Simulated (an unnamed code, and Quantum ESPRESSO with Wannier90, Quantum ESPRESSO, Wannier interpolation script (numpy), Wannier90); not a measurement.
# Do two codes agree on the Hall response of free-standing square Ti monolayer, spacing 2.904 A?

Aim: run one cell of free-standing square Ti monolayer, spacing 2.904 A through two programs and see how far the Hall conductivities agree.

Program: unnamed code, and Quantum ESPRESSO with Wannier90. Level of theory: PBEsol, plane waves, spinors with spin–orbit coupling; Wannier interpolation. Results are calculated unless marked as measured.

### Step 1. Set-up

The cell holds 1 atom: 1 Ti. Its edges and angles: a = 2.904 Å, b = 2.904 Å, c = 14.000 Å, α = 90.0°, β = 90.0°, γ = 90.0°. model lattice. Vacuum lies along c.

 

### Step 2. SCF on spinors, the unnamed code

Without spin–orbit coupling the anomalous Hall conductivity of a collinear magnet vanishes, so the run uses two-component states. It also sets the energy scale for the windows of the Wannier step. With the coupling on, the direction of the moments lowers the symmetry and decides which components may be finite. A path through the zone is solved too, as a test for the model.

Starting order: parallel moments, majority spin along (0.00, 0.00, 1.00).

File input.yaml:

```yaml
crystal:
  lattice:
    - [2.904, 0.0, 0.0]
    - [0.0, 2.904, 0.0]
    - [0.0, 0.0, 14.0]
  atoms:
    - { symbol: Ti, position: [0.0, 0.0, 0.5], spin: 1.0, spin_axis: [0.0, 0.0, 1.0] }
kpoints:
  mp_grid: { grid: [7, 7, 1] }
  band_path:
    path: [[0.0, 0.0, 0.0], [0.0, 0.5, 0.0], [0.5, 0.5, 0.0], [0.0, 0.0, 0.0]]
    npoints: 15
scf:
  occupations: { method: fermi_dirac, width: 0.05 }
  n_extra_bands: 16
  max_iter: 120
hamiltonian:
  xc: pbesol
  pseudopotentials: { kind: nc_fr }
magnetization:
  noncollinear: true
  spin_orbit: true
basis:
  ecutwfc: 910.0
output:
  write_bands: true
  eigenvalues: true
checkpoint:
  write: ck
```

Run with:

```console
> dft run input.yaml --threads 2 --pin off --max-ram 6144MiB --backend cpu --events-out ev --progress --plain --runs-dir out
```

Numbers of over 12 decimals in the logs are rounded to 6 here.

What it wrote:

```text
Warning: basis.ecutwfc = 910 eV is below the records' recommended 1142.878222 eV, and the density's cutoff is lower with it unless basis.ecutrho_ratio is high enough to keep the records' density cutoff: compare with a run at a higher cutoff
scf.n_extra_bands = 16 over 12 filled bands (N_el = 12.0): the run solves 28 bands
Engine: dft, x86_64-unknown-linux-gnu
Pseudopotentials: kind: nc_fr
[...]
k-point 0: bands = [... 8 lower, -5.5195, -4.4010, -2.8441, -1.9996, -1.4643, -1.1323, -0.6435, -0.2696, ... 12 higher]
  k-point 1: bands = [... 8 lower, -5.0920, -3.9692, -2.6307, -1.8244, -1.6917, -0.9335, -0.4505, -0.3352, ... 12 higher]
  k-point 2: bands = [... 8 lower, -4.0119, -2.8297, -2.1740, -2.0912, -1.3446, -0.6415, -0.5150, -0.0967, ... 12 higher]
  k-point 9: bands = [... 8 lower, -2.9624, -2.1509, -1.8499, -1.7472, -0.5133, -0.1738, -0.0575, 0.7440, ... 12 higher]
[key lines of the parts left out:]
SCF converged after 18 iterations
Magnetization: |M| = 2.2194 μB,  M = (+0.0000, -0.0000, +2.2194) μB
Free energy (F): -1610.854466 eV
Fermi energy:    -1.296606 eV
```

It took 39 s on 2 threads of Intel Xeon at 2.70GHz, shared host; peak memory 0.81 GiB; 71 s of CPU time.

Read from the output:

```yaml
fermi_energy: -1.297 eV
magnetization: 2.219 μB
```

The run ends ferromagnetic, in the typed pattern.

The cutoff lies under the one recommended for these potentials, to save time; total energies need not be converged at it.

### Step 3. The Wannier set

Hall sums need up to millions of k-points, far too many to solve directly. Wannier functions carry the Hamiltonian from a coarse mesh to any point. States in the frozen window are kept exactly on the mesh, and the wide outer window gives the s and p orbitals states to project on.

Trial orbitals: Ti 4s, Ti 4p and Ti 3d (18 spinor functions). The windows are counted from the Fermi energy of the run before: outer to 38.0 eV above it, frozen to 3.0 eV.

input.yaml, the sections that differ from step 2:

```yaml
kpoints:
  mp_grid: { grid: [7, 7, 1] }
checkpoint:
  read: ck
  post_process_only: true
output:
  wannier:
    kmesh: [5, 5, 1]
    projections:
      - { species: Ti, l: s, shell: 4 }
      - { species: Ti, l: p, shell: 4 }
      - { species: Ti, l: d, shell: 3 }
    seedname: w
    disentanglement: { window: [-5.67, 36.7], frozen_window: [-5.67, 1.7] }
# crystal, scf, hamiltonian, magnetization, basis: as in step 2
```

What it wrote:

```text
[...]
Ti: the file doesn't list 4p, so it is added from the neutral free atom
[...]
Crystal: 1 atoms, lattice volume = 118.065 Å³
Basis set: ecut = 910 eV, 7317 PW (Γ)
Bands: 28, of which v1, the nominal top of the filled ones, is band 12 counted from 1 (11 counted from 0)
Symmetry: 8 space group operations + 8 with time reversal
[...]
k-points: 10 of 49 (time reversal used)
[...]
--- Band table (eV; the first three rows and the last of 10) ---
  k-point 0: bands = [... 8 lower, -5.5195, -4.4010, -2.8441, -1.9996, -1.4643, -1.1323, -0.6435, -0.2696, ... 12 higher]
  k-point 1: bands = [... 8 lower, -5.0920, -3.9692, -2.6307, -1.8244, -1.6917, -0.9335, -0.4505, -0.3352, ... 12 higher]
  k-point 2: bands = [... 8 lower, -4.0119, -2.8297, -2.1740, -2.0912, -1.3446, -0.6415, -0.5150, -0.0967, ... 12 higher]
  k-point 9: bands = [... 8 lower, -2.9624, -2.1509, -1.8499, -1.7472, -0.5133, -0.1738, -0.0575, 0.7440, ... 12 higher]
[key lines of the parts left out:]
Magnetization: |M| = 2.2194 μB,  M = (+0.0000, -0.0000, +2.2194) μB
Free energy (F): -1610.854466 eV
Fermi energy:    -1.296606 eV
```

Elapsed: 3.8 min, on 2 threads; peak memory 2.2 GiB.

The run warns that some states missed the solver's threshold; the test on the path below shows whether that reached the model.

The run wrote the overlaps, projections and energies for the next step.

### Step 4. Interpolation on dense meshes

Now the model is summed over the zone. Several meshes show the convergence; the finer ones use the symmetry of the state to skip equivalent points.

A script picks the subspace from the projections, lowers the spread by a short descent, and takes spin and orbital operators from the orthonormalised projections. Pairs of states closer than 0.02 eV are damped in the spin and orbital sums (the key broadening serves the optics alone). Meshes are rounded to multiples of the Wannier mesh, and the results are averaged over the point group, which imposes its zeros and equalities. The tops of the windows are set anew from the energies on the Wannier mesh. The cell holds 14.0 Å along the normal, vacuum included. Logs give S/cm of that cell; tables and results give the sheet's conductance, and components with a current or field along the normal have no meaning. The axis is that of the majority spin, which the programs print as a positive magnetization.

File berry.in:

```
seed = w
model = projections
fermi_energy = -1.29661
temperature = 100
threads = 2
electrons = 4
moments = 0.000 -0.000 1.362
meshes = 55 55 1  120 120 1  180 180 1
reduce_mesh = true
outer_window = -5.67 36.56
frozen_window = -5.67 1.70
subspace_iterations = 15
spread_steps = 150
start = atomic
broadening = 0.2
plane = -0.5 -0.5 -0.0  1 0 0  0 1 0
plane_points = 61
node_window = 0.2
node_mesh = 14
tight_binding_limit = true
bands_file = bands.tsv
path = 0 0 0  0 0.5 0  0.5 0.5 0  0 0 0
check_window = 1.5
```

Run with:

```console
> python berry.py berry.in
```

What it wrote:

```text
Wannier interpolation of Berry-phase quantities

 bands 147, functions 18, k-points 25 (5 5 1), neighbours 6
 states in the outer window: 114 to 138; frozen: 10 to 13
 subspace: Omega_I = 17.9175 A^2 after 15 iterations; least singular value of the projections 9.06e-02; spread descent 39 steps; share on the trial orbitals 0.9568
 total spread 29.7674 A^2
   n      centre (A)                     spread (A^2)
   1    0.0000    0.0000    7.0002     2.2286
   2    0.0000    0.0000    7.0010     2.2252
   3    0.0000    0.0000    6.9997     3.5356
   4    0.0000    0.0000    6.9989     2.7790
   5    0.0000    0.0000    7.0000     2.2296
   6    0.0000    0.0000    7.0000     2.2871
[...]
sums are averaged over 16 operations of the point group (8 with time reversal)
 Fermi level of the model for 4 electrons at 100 K: -1.3510 eV (-54 meV from the typed one)

 bands on the path within 1.5 eV of the Fermi level: miss against the run's own, r.m.s. 27.2 meV, largest 244 meV (688 levels)
 model ready after 5 s

 anomalous Hall conductivity at the Fermi level (S/cm)
   mesh            T = 0: yz          zx          xy    |  T: yz          zx          xy       seconds   points summed
   55   55    1          0.0         0.0         8.8  |         0.0         0.0         8.7       1.1      3025
  120  120    1          0.0         0.0         8.7  |         0.0         0.0         8.7       0.9      2275
  180  180    1          0.0         0.0         8.7  |         0.0         0.0         8.7       1.7      4750
 mesh 55 55 1: spin Hall z:xy x:yz y:zx      -6.6      -0.4      -1.6; orbital     795.4     -18.6     367.3; Nernst   0.000   0.000   0.004
 mesh 120 120 1: spin Hall z:xy x:yz y:zx      -6.6      -0.4      -1.6; orbital     795.0     -18.8     367.4; Nernst   0.000   0.000   0.004
 mesh 180 180 1: spin Hall z:xy x:yz y:zx      -6.6      -0.4      -1.6; orbital     795.5     -18.8     368.0; Nernst   0.000   0.000   0.004
 without the off-diagonal position elements, mesh 120 120 1, at T:         0.0         0.0         8.7
 largest part removed by the averaging on the shifted mesh 55 55 1 (noise of model and mesh): ahc 0, shc 0, ohc 2

 at the Fermi level, T = 100 K: states below 4.000, density of states 1.833 /eV a cell
 anomalous Nernst conductivity yz zx xy (A/(m K)):     0.000     0.000     0.004
 plasma energies xx yy zz (eV):    2.870    2.870    0.000
 spin moment of the model (muB):    0.000    0.000    2.194
 orbital moment about the atoms (muB):   0.0000   0.0000  -0.0268
 spin Hall conductivity ((hbar/e) S/cm); rows current, columns field
   x         0.0        0.0        0.0
             0.0        0.0       -0.4
             0.0        1.6        0.0
   y         0.0        0.0        0.4
             0.0        0.0        0.0
            -1.6        0.0        0.0
   z         0.0       -6.6        0.0
             6.6        0.0        0.0
             0.0        0.0        0.0
 orbital (atom-centred) Hall conductivity ((hbar/e) S/cm); rows current, columns field
   x         0.0        0.0        0.0
             0.0        0.0      -18.8
             0.0     -368.0        0.0
   y         0.0        0.0       18.8
             0.0        0.0        0.0
           368.0        0.0        0.0
   z         0.0      795.5        0.0
          -795.5        0.0        0.0
             0.0        0.0        0.0
[...]
curvature map on 61 x 61 points: largest |Omega| x y z (A^2)        0.0        0.0        0.3

 touching points of neighbouring bands within 0.2 eV: 11 found (0 s; the search isn't exhaustive)
    k (fractional)              lower band  E-EF (eV)  Chern number
  -0.4111   0.2217   0.0000        3      -0.120 line or unresolved
   0.2217  -0.4111   0.0000        3      -0.120 line or unresolved
   0.4574   0.0784   0.0000        3       0.067 line or unresolved
   0.0784   0.4574   0.0000        3       0.067 line or unresolved
  -0.2857  -0.2704   0.0000        4       0.136 line or unresolved
   0.2276   0.4257   0.0000        3      -0.102 line or unresolved
   0.4257   0.2276   0.0000        3      -0.102 line or unresolved
   0.3002  -0.2621   0.0000        4       0.145 line or unresolved
  -0.2621   0.3002   0.0000        4       0.145 line or unresolved
  -0.0789   0.4547   0.0000        3       0.057 line or unresolved
   0.4547  -0.0789   0.0000        3       0.057 line or unresolved

 done after 10 s
```

It took 11 s on 2 threads; peak memory 0.29 GiB; 15 s of CPU time.

Counting electrons on the dense mesh moves the Fermi energy by -54 meV from the typed one; the mesh and smearing of the self-consistent run and the miss of the model all enter. All sums of the script use the moved value.

The model follows the run's bands within 1.5 eV of the Fermi energy to 27 meV r.m.s. and 244 meV at worst, inside the 50 and 400 meV that were set as limits.

On the meshes from coarse to fine the Hall conductance at 100 K reads 0.032, 0.031 and 0.031 e²/h. The value is small.

On the meshes from coarse to fine the spin Hall component z:xy at 100 K reads -0.024, -0.024 and -0.024 (hbar/e) e²/h. The value is small.

T = 100 K, mesh [180, 180, 1]. Table of anomalous Hall conductivity, xy by shift of the Fermi energy, zero at the neutral filling:

```tsv
shift of the Fermi energy (eV)	anomalous Hall conductivity, xy (e²/h)
-1.50	0.002
-1.40	0.004
-1.30	0.006
-1.20	0.009
-1.10	0.013
-1.00	-0.084
-0.90	0.009
-0.80	0.033
-0.65	0.178
-0.55	0.073
-0.45	0.479
-0.35	0.113
-0.25	0.063
-0.15	0.044
-0.05	0.035
0.00	0.031
0.05	0.029
0.15	0.025
0.25	0.162
0.35	-0.011
0.45	-0.239
0.55	-0.295
0.65	-0.109
0.80	0.27
0.90	0.024
1.00	-0.261
1.10	-0.48
1.20	-0.829
1.30	0.093
1.40	-0.172
1.50	-0.161
```

T = 100 K, mesh [180, 180, 1]. Spin Hall conductivity, z:xy against shift of the Fermi energy, zero at the neutral filling:

```tsv
shift of the Fermi energy (eV)	spin Hall conductivity, z:xy ((hbar/e) e²/h)
-1.50	-0.001
-1.35	-0.002
-1.20	-0.004
-1.05	-0.009
-0.95	-0.015
-0.80	-0.026
-0.65	-0.098
-0.50	-0.198
-0.35	-0.06
-0.20	-0.031
-0.05	-0.025
0.00	-0.024
0.05	-0.023
0.20	-0.029
0.35	0.006
0.50	-0.032
0.65	-0.06
0.80	0.03
0.95	0.055
1.05	0.053
1.20	0.147
1.35	0.015
1.50	-0.013
```

### Step 5. Self-consistent run, Quantum ESPRESSO

The second program starts from the same cell and the same pattern of moments (typed as fractions of the valence charge, somewhat larger).

Starting order: parallel moments, majority spin along (0.00, 0.00, 1.00).

File scf.in:

```
&control
  calculation = 'scf', prefix = 'w', outdir = './tmp', pseudo_dir = './pseudo'
/
&system
  ibrav = 0, nat = 1, ntyp = 1
  ecutwfc = 71
  occupations = 'smearing', smearing = 'fd', degauss = 0.003675
  nbnd = 29
  noncolin = .true., lspinorb = .true.
  starting_magnetization(1) = 0.125, angle1(1) = 0.0000, angle2(1) = 0.0000
/
&electrons
  conv_thr = 1e-09, mixing_beta = 0.4, mixing_mode = 'plain', electron_maxstep = 100
/
CELL_PARAMETERS angstrom
 2.90400000 0.00000000 0.00000000
 0.00000000 2.90400000 0.00000000
 0.00000000 0.00000000 14.00000000
ATOMIC_SPECIES
 Ti 1.0 Ti.upf
ATOMIC_POSITIONS crystal
 Ti 0.00000000 0.00000000 0.50000000
K_POINTS automatic
 7 7 1 0 0 0
```

Run with:

```console
> OMP_NUM_THREADS=1 mpirun -n 2 pw.x -nk 2 -in scf.in > scf.out
```

What it wrote:

```text
[excerpt: banner, timings and solver notes left out]
Program PWSCF v.7.5 starts
     bravais-lattice index     =            0
     lattice parameter (alat)  =       5.4878  a.u.
     unit-cell volume          =     796.7423 (a.u.)^3
     number of atoms/cell      =            1
     number of atomic types    =            1
     number of electrons       =        12.00
     number of Kohn-Sham states=           29
[...]
Called by *egterg:
     Called by h_psi:
     General routines
     Parallel routines
=------------------------------------------------------------------------------=
   JOB DONE.
=------------------------------------------------------------------------------=
=------------------------------------------------------------------------------=
   JOB DONE.
=------------------------------------------------------------------------------=
[key lines of the parts left out:]
total magnetization       =     0.00    -0.00     2.22 Bohr mag/cell
!    total energy              =    -118.39664974 Ry
the Fermi energy is    -1.2958 ev
convergence has been achieved in  15 iterations
```

Numbers from this step:

```
Fermi energy           : -1.296 eV
magnetization          : 0, 0, 2.22 μB
absolute magnetization : 2.22 μB
```

The run ends ferromagnetic, in the typed pattern.

### Step 6. States on the Wannier mesh

This interface needs every point of a uniform mesh, without symmetry, and many empty states for the outer window.

File nscf.in:

```
&control
  calculation = 'nscf', prefix = 'w', outdir = './tmp', pseudo_dir = './pseudo', verbosity = 'low'
/
&system
  ibrav = 0, nat = 1, ntyp = 1
  ecutwfc = 71
  occupations = 'smearing', smearing = 'fd', degauss = 0.003675
  nbnd = 89
  noncolin = .true., lspinorb = .true.
  starting_magnetization(1) = 0.125, angle1(1) = 0.0000, angle2(1) = 0.0000
  nosym = .true., noinv = .true.
/
&electrons
  conv_thr = 1e-09, mixing_beta = 0.4, mixing_mode = 'plain', electron_maxstep = 100, diago_full_acc = .true.
/
CELL_PARAMETERS angstrom
 2.90400000 0.00000000 0.00000000
 0.00000000 2.90400000 0.00000000
 0.00000000 0.00000000 14.00000000
ATOMIC_SPECIES
 Ti 1.0 Ti.upf
ATOMIC_POSITIONS crystal
 Ti 0.00000000 0.00000000 0.50000000
K_POINTS crystal
25
 0.0000000000 0.0000000000 0.0000000000 0.04000000
 0.0000000000 0.2000000000 0.0000000000 0.04000000
 0.0000000000 0.4000000000 0.0000000000 0.04000000
 ... (the rest of the uniform mesh)
```

Run with:

```console
> OMP_NUM_THREADS=1 mpirun -n 2 pw.x -nk 2 -in nscf.in > nscf.out
```

What it wrote:

```text
[excerpt: banner, timings and solver notes left out]
[banner, memory and clock lines left out]
     bravais-lattice index     =            0
     lattice parameter (alat)  =       5.4878  a.u.
     unit-cell volume          =     796.7423 (a.u.)^3
     number of atoms/cell      =            1
     number of atomic types    =            1
     number of electrons       =        12.00
     number of Kohn-Sham states=           89
     kinetic-energy cutoff     =      71.0000  Ry
     charge density cutoff     =     284.0000  Ry
[...]
18.2208  18.7010  18.7408  18.9169  19.0088  19.2962  19.3568  19.3998
    19.8176  19.9730  20.4839  20.5216  20.8043  20.9657  21.0295  21.1188
    22.0900  22.1162  23.0308  23.5386  23.7748  23.9924  24.1585  24.2172
    24.3398  24.5976  24.8213  24.8366  24.9073  24.9127  25.3945  25.8140
    25.8308
     the Fermi energy is    -1.4471 ev
     (compare with:    -1.2958 eV, computed in scf)
     XML data file, pseudopotentials, collected wavefunctions
```

### Step 7. Overlaps, projections and spin matrices

Overlaps between neighbouring points give spreads and the position operator; the spin matrices serve the spin current.

File pw2wan.in:

```
&inputpp
  outdir = './tmp', prefix = 'w', seedname = 'w'
  write_mmn = .true., write_amn = .true., write_spn = .true., spn_formatted = .true.
/
```

Run with:

```console
> OMP_NUM_THREADS=1 mpirun -n 2 pw2wannier90.x -in pw2wan.in > pw2wannier90.out
```

What it wrote:

```text
[excerpt: banner, timings and solver notes left out]
[banner, memory and clock lines left out]
     Reading nscf_save data
     ./tmp/w.save/
     IMPORTANT: XC functional enforced from input :
     Exchange-correlation= PBESOL
                           (   1   4  10   8   0   0   0)
     Any further DFT definition will be discarded
     Please, verify this is what you really want
     Reading collected, re-writing distributed wavefunctions
      Spin CASE ( non-collinear )
  Wannier mode is: standalone
  -----------------
  *** Reading nnkp
  -----------------
[...]
0.000000    0.000000    2.410468  1  1  1    1.000000
[... cut ...]
  *** Compute  A projections
  Number of local k points =       25
  AMN calculated
  ---------------
  *** Compute  M
  ---------------
  Number of local k points =       25
  MMN calculated
  ------------------
  *** Compute  Spin
  ------------------
  Number of local k points =       25
  SPIN calculated
  *** Orbital terms are not computed
  *** SHC terms are not computed
  ----------------
  *** Write bands
  ----------------
  *** Plot info is not printed
  *** Parity info is not printed
  ------------
  *** Stop pp
  ------------
     Internal routines:
     Internal routines:
```

[end of part 1 of 2]

[Logs and program files are shortened in this print: banners, set-up blocks, solver, clock and traceback lines can be left out without a mark of their own.]

[Logs are printed without paths, hosts, clocks, repeated set-up lines and the standing remarks that a program may print on its own settings, such as how far it seeks lower states.]

[Hosts, paths, dates, database ids (printed as entryN), source tags and the programs' standing remarks are cut or masked in the printed files.]

[Where a cell is said to come from a database of computed structures, the database is the Materials Project.]

[Lattice constants of own cells that a recipe calls measured were typed without a cited source.]
